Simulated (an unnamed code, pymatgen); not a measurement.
**Powder patterns of Cu₂BiPb₂ with pymatgen**

Wanted: positions, intensities and indices of the lines of Cu2BiPb2. A made-up structure: cell and coordinates come from a PBEsol relaxation of a made-up starting structure.

Library: pymatgen 2026.9.24; kinematic powder X-ray diffraction, neutral independent atoms without anomalous dispersion, Lorentz-polarisation factor of an unpolarised beam without monochromator. For the neutron runs: kinematic powder neutron diffraction, constant wavelength, bound coherent scattering lengths of natural elements, Lorentz factor 1/(sin² θ cos θ), nuclear scattering alone.

## Run 1: Cu Kα (mean) X-rays, λ = 1.54184 Å

run.py:

```python
from pymatgen.analysis.diffraction.xrd import XRDCalculator
from pymatgen.core import Lattice, Structure

s = Structure.from_spacegroup(
    "I4/mmm", Lattice.tetragonal(3.39307, 19.95961),
    ["Bi", "Pb", "Cu"],
    [[0, 0, 0],
     [0, 0, 0.36682],
     [0.5, 0, 0.25]], tol=1e-3)
print(s.composition.formula, "|", len(s), "sites | density %.3f g/cm^3" % s.density)
calc = XRDCalculator(wavelength="CuKa", debye_waller_factors={"Bi": 0.27, "Pb": 0.37, "Cu": 0.47})
pat = calc.get_pattern(s, two_theta_range=(10, 70))
print("two_theta,d_spacing,intensity,reflections")
for tt, d, i, hkls in zip(pat.x, pat.d_hkls, pat.y, pat.hkls):
    if i < 1:
        continue
    print(f"{tt:.3f},{d:.4f},{i:.2f}," + " ".join("(" + " ".join(map(str, h["hkl"])) + ")x%d" % h["multiplicity"] for h in hkls))
```

```console
$ python run.py
```

```text
Cu4 Bi2 Pb4 | 10 sites | density 10.846 g/cm^3
two_theta,d_spacing,intensity,reflections
26.649,3.3451,2.02,(1 0 1)x8
26.800,3.3266,4.02,(0 0 6)x2
29.553,3.0227,100.00,(1 0 3)x8
34.698,2.5853,38.98,(1 0 5)x8
35.997,2.4950,26.78,(0 0 8)x2
37.485,2.3993,21.22,(1 1 0)x4
38.595,2.3328,15.62,(1 1 2)x8
41.361,2.1829,3.82,(1 0 7)x8
41.774,2.1623,14.75,(1 1 4)x8
46.678,1.9459,21.52,(1 1 6)x8
52.946,1.7294,13.88,(1 1 8)x8
54.054,1.6965,17.85,(2 0 0)x4
57.606,1.6001,19.38,(1 0 11)x8
61.340,1.5113,1.83,(2 0 6)x8
62.811,1.4794,23.39,(2 1 3)x16
65.468,1.4257,1.10,(0 0 14)x2
65.846,1.4184,12.03,(2 1 5)x16
66.667,1.4029,16.89,(2 0 8)x8
66.888,1.3988,2.20,(1 0 13)x8
68.662,1.3669,1.89,(1 1 12)x8
```

Run time: 2.7 s on 4 threads of Intel(R) Xeon(R) Platinum 8259CL CPU @ 2.50GHz (Skylake/Cascade Lake), with other jobs on the host, peak memory 0.17 GiB.

20 lines are printed; the strongest is 103 at 29.55° (d = 3.023 Å).

## Run 2

File sample.cif:

```cif
data_sample
_cell_length_a 3.39307
_cell_length_b 3.39307
_cell_length_c 19.95961
_cell_angle_alpha 90.0000
_cell_angle_beta 90.0000
_cell_angle_gamma 90.0000
_space_group_name_H-M_alt 'I4/mmm'
_space_group_IT_number 139
loop_
_space_group_symop_operation_xyz
  'x,y,z'
  '-x,-y,-z'
  '-y,x,z'
  'y,-x,-z'
  '-x,-y,z'
  'x,y,-z'
  'y,-x,z'
  '-y,x,-z'
  'x,-y,-z'
  '-x,y,z'
  '-y,-x,-z'
  'y,x,z'
  '-x,y,-z'
  'x,-y,z'
  'y,x,-z'
  '-y,-x,z'
  'x+1/2,y+1/2,z+1/2'
  '-x+1/2,-y+1/2,-z+1/2'
  '-y+1/2,x+1/2,z+1/2'
  'y+1/2,-x+1/2,-z+1/2'
  '-x+1/2,-y+1/2,z+1/2'
  'x+1/2,y+1/2,-z+1/2'
  'y+1/2,-x+1/2,z+1/2'
  '-y+1/2,x+1/2,-z+1/2'
  'x+1/2,-y+1/2,-z+1/2'
  '-x+1/2,y+1/2,z+1/2'
  '-y+1/2,-x+1/2,-z+1/2'
  'y+1/2,x+1/2,z+1/2'
  '-x+1/2,y+1/2,-z+1/2'
  'x+1/2,-y+1/2,z+1/2'
  'y+1/2,x+1/2,-z+1/2'
  '-y+1/2,-x+1/2,z+1/2'
loop_
_atom_site_label
_atom_site_type_symbol
_atom_site_fract_x
_atom_site_fract_y
_atom_site_fract_z
_atom_site_occupancy
  Bi1 Bi 0.000000 0.000000 0.000000 1
  Pb1 Pb 0.000000 0.000000 0.36682 1
  Cu1 Cu 0.500000 0.000000 0.250000 1
```

Contents of run.py:

```python
from pymatgen.analysis.diffraction.xrd import XRDCalculator
from pymatgen.core import Structure

s = Structure.from_file("sample.cif")
print(s.composition.formula, "|", len(s), "sites | density %.3f g/cm^3" % s.density)
calc = XRDCalculator(wavelength=0.6199, debye_waller_factors={"Bi": 0.0054, "Pb": 0.0048, "Cu": 0.0063})
pat = calc.get_pattern(s, two_theta_range=(0, 30))
print("2theta      d       I   hkl x multiplicity")
for tt, d, i, hkls in zip(pat.x, pat.d_hkls, pat.y, pat.hkls):
    if i >= 0.1:
        print("%7.3f %7.4f %7.2f  " % (tt, d, i) + " ".join("(" + " ".join(map(str, h["hkl"])) + ")x%d" % h["multiplicity"] for h in hkls))
```

```console
$ python run.py
```

```text
Cu4 Bi2 Pb4 | 10 sites | density 10.846 g/cm^3
2theta      d       I   hkl x multiplicity
  3.560  9.9798    0.52  (0 0 2)x2
  7.122  4.9899    0.71  (0 0 4)x2
 10.633  3.3451    2.01  (1 0 1)x8
 10.692  3.3266    3.93  (0 0 6)x2
 11.771  3.0227  100.00  (1 0 3)x8
 13.771  2.5853   40.33  (1 0 5)x8
 14.273  2.4950   28.06  (0 0 8)x2
 14.845  2.3993   22.37  (1 1 0)x4
 15.271  2.3328   16.67  (1 1 2)x8
 16.326  2.1829    4.24  (1 0 7)x8
 16.483  2.1623   16.37  (1 1 4)x8
 17.867  1.9960    0.51  (0 0 10)x2
 18.330  1.9459   24.56  (1 1 6)x8
 19.223  1.8564    0.59  (1 0 9)x8
 20.649  1.7294   16.53  (1 1 8)x8
 21.054  1.6965   21.69  (2 0 0)x4
 22.252  1.6062    0.26  (2 0 4)x8
 22.339  1.6001   24.13  (1 0 11)x8
 23.308  1.5344    1.07  (1 1 10)x8
 23.641  1.5131    0.50  (2 1 1)x16
 23.669  1.5113    2.27  (2 0 6)x8
 24.187  1.4794   30.22  (2 1 3)x16
 25.113  1.4257    1.43  (0 0 14)x2
 25.244  1.4184   15.80  (2 1 5)x16
 25.528  1.4029   22.50  (2 0 8)x8
 25.604  1.3988    2.88  (1 0 13)x8
 26.211  1.3669    2.65  (1 1 12)x8
 26.757  1.3396    2.13  (2 1 7)x16
 27.747  1.2927    0.49  (2 0 10)x8
 28.659  1.2523    0.38  (2 1 9)x16
 28.773  1.2475    2.91  (0 0 16)x2
 28.979  1.2388    1.25  (1 0 15)x8
[... 2 lines left out ...]
```

It took 3 s on 4 threads of Intel(R) Xeon(R) Platinum 8259CL CPU @ 2.50GHz (Skylake/Cascade Lake), on a shared host, peak memory 0.17 GiB.

What went wrong?

The fault: U values given where B is asked. The program takes B = 8π²U, about 79 times U, so these values damp almost nothing and high-angle lines come out too strong. This output isn't the pattern of the compound under the conditions meant.

## Run 3: neutrons of λ = 1.622 Å

run.py:

```python
from pymatgen.analysis.diffraction.neutron import NDCalculator
from pymatgen.core import Lattice, Structure

s = Structure.from_spacegroup(
    "I4/mmm", Lattice.tetragonal(3.39307, 19.95961),
    ["Bi", "Pb", "Cu"],
    [[0, 0, 0],
     [0, 0, 0.36682],
     [0.5, 0, 0.25]], tol=1e-3)
print(s.composition.formula, "|", len(s), "sites | density %.3f g/cm^3" % s.density)
calc = NDCalculator(wavelength=1.622, debye_waller_factors={"Bi": 0.3, "Pb": 0.4, "Cu": 0.53})
pat = calc.get_pattern(s, two_theta_range=(0, 80))
print("2theta      d       I   hkl x multiplicity")
for tt, d, i, hkls in zip(pat.x, pat.d_hkls, pat.y, pat.hkls):
    if i >= 1:
        print("%7.3f %7.4f %7.2f  " % (tt, d, i) + " ".join("(" + " ".join(map(str, h["hkl"])) + ")x%d" % h["multiplicity"] for h in hkls))
```

```console
$ python run.py
```

```text
Cu4 Bi2 Pb4 | 10 sites | density 10.846 g/cm^3
2theta      d       I   hkl x multiplicity
  9.322  9.9798   37.14  (0 0 2)x2
 18.707  4.9899    3.68  (0 0 4)x2
 28.062  3.3451    3.55  (1 0 1)x8
 31.127  3.0227  100.00  (1 0 3)x8
 36.564  2.5853   42.55  (1 0 5)x8
 37.938  2.4950   51.63  (0 0 8)x2
 39.513  2.3993    8.17  (1 1 0)x4
 40.688  2.3328   51.70  (1 1 2)x8
 43.619  2.1829    6.89  (1 0 7)x8
 44.057  2.1623   58.52  (1 1 4)x8
 47.948  1.9960    5.06  (0 0 10)x2
 49.261  1.9459   66.20  (1 1 6)x8
 55.933  1.7294    6.77  (1 1 8)x8
 57.114  1.6965   53.23  (2 0 0)x4
 58.011  1.6725    4.19  (2 0 2)x8
 58.364  1.6633    1.02  (0 0 12)x2
 60.650  1.6062    1.57  (2 0 4)x8
 60.908  1.6001   38.21  (1 0 11)x8
 63.814  1.5344   10.38  (1 1 10)x8
 64.823  1.5131    1.50  (2 1 1)x16
 66.485  1.4794   51.80  (2 1 3)x16
 69.747  1.4184   27.88  (2 1 5)x16
 70.631  1.4029   70.26  (2 0 8)x8
 70.870  1.3988    4.87  (1 0 13)x8
 72.782  1.3669   19.07  (1 1 12)x8
 74.519  1.3396    5.55  (2 1 7)x16
 77.715  1.2927    9.00  (2 0 10)x8
```

It took 3.2 s on 4 threads of Intel(R) Xeon(R) Platinum 8259CL CPU @ 2.50GHz (Skylake/Cascade Lake), on a shared host, peak memory 0.17 GiB.

27 lines are printed; the strongest is 103 at 31.13° (d = 3.023 Å).

## Run 4: Cu Kα1 X-rays, λ = 1.54056 Å

run.py:

```python
from pymatgen.analysis.diffraction.xrd import XRDCalculator
from pymatgen.core import Structure

s = Structure.from_file("sample.cif")
print(s.composition.formula, "|", len(s), "sites | density %.3f g/cm^3" % s.density)
calc = XRDCalculator(wavelength="CuKa1")
pat = calc.get_pattern(s, two_theta_range=(10, 75))
print("2theta      d       I   hkl x multiplicity")
for tt, d, i, hkls in zip(pat.x, pat.d_hkls, pat.y, pat.hkls):
    if i >= 1:
        print("%7.3f %7.4f %7.2f  " % (tt, d, i) + " ".join("(" + " ".join(map(str, h["hkl"])) + ")x%d" % h["multiplicity"] for h in hkls))
```

```console
$ python run.py
```

```text
Cu4 Bi2 Pb4 | 10 sites | density 10.846 g/cm^3
2theta      d       I   hkl x multiplicity
 26.626  3.3451    2.04  (1 0 1)x8
 26.777  3.3266    3.98  (0 0 6)x2
 29.527  3.0227  100.00  (1 0 3)x8
 34.668  2.5853   39.20  (1 0 5)x8
 35.966  2.4950   27.07  (0 0 8)x2
 37.453  2.3993   21.39  (1 1 0)x4
 38.561  2.3328   15.84  (1 1 2)x8
 41.325  2.1829    3.95  (1 0 7)x8
 41.738  2.1623   15.24  (1 1 4)x8
 46.637  1.9459   22.15  (1 1 6)x8
 52.899  1.7294   14.32  (1 1 8)x8
 54.005  1.6965   18.66  (2 0 0)x4
 57.554  1.6001   20.33  (1 0 11)x8
 61.283  1.5113    1.88  (2 0 6)x8
 62.753  1.4794   24.78  (2 1 3)x16
 65.406  1.4257    1.16  (0 0 14)x2
 65.784  1.4184   12.79  (2 1 5)x16
 66.604  1.4029   18.17  (2 0 8)x8
 66.826  1.3988    2.33  (1 0 13)x8
 68.597  1.3669    2.12  (1 1 12)x8
 70.203  1.3396    1.70  (2 1 7)x16
```

It took 3.2 s on 4 threads of Intel(R) Xeon(R) Platinum 8259CL CPU @ 2.50GHz (Skylake/Cascade Lake), with other jobs on the host, peak memory 0.2 GiB.

21 lines are printed; the strongest is 103 at 29.53° (d = 3.023 Å).

**Reading.** The cell of run 1 is tetragonal, I4/mmm. All indices obey h+k+l=2n, so the lattice is body-centred (I). The space group sets no further condition on zones or rows. Absences alone leave I4, I-4, I4/m, I422, I4mm, I-4m2, I-42m and I4/mmm; intensities must choose among them.

[Logs are printed without paths, hosts, clocks, repeated set-up lines and the standing remarks that a program may print on its own settings, such as how far it seeks lower states.]

[A formula made up here can match a known compound.]
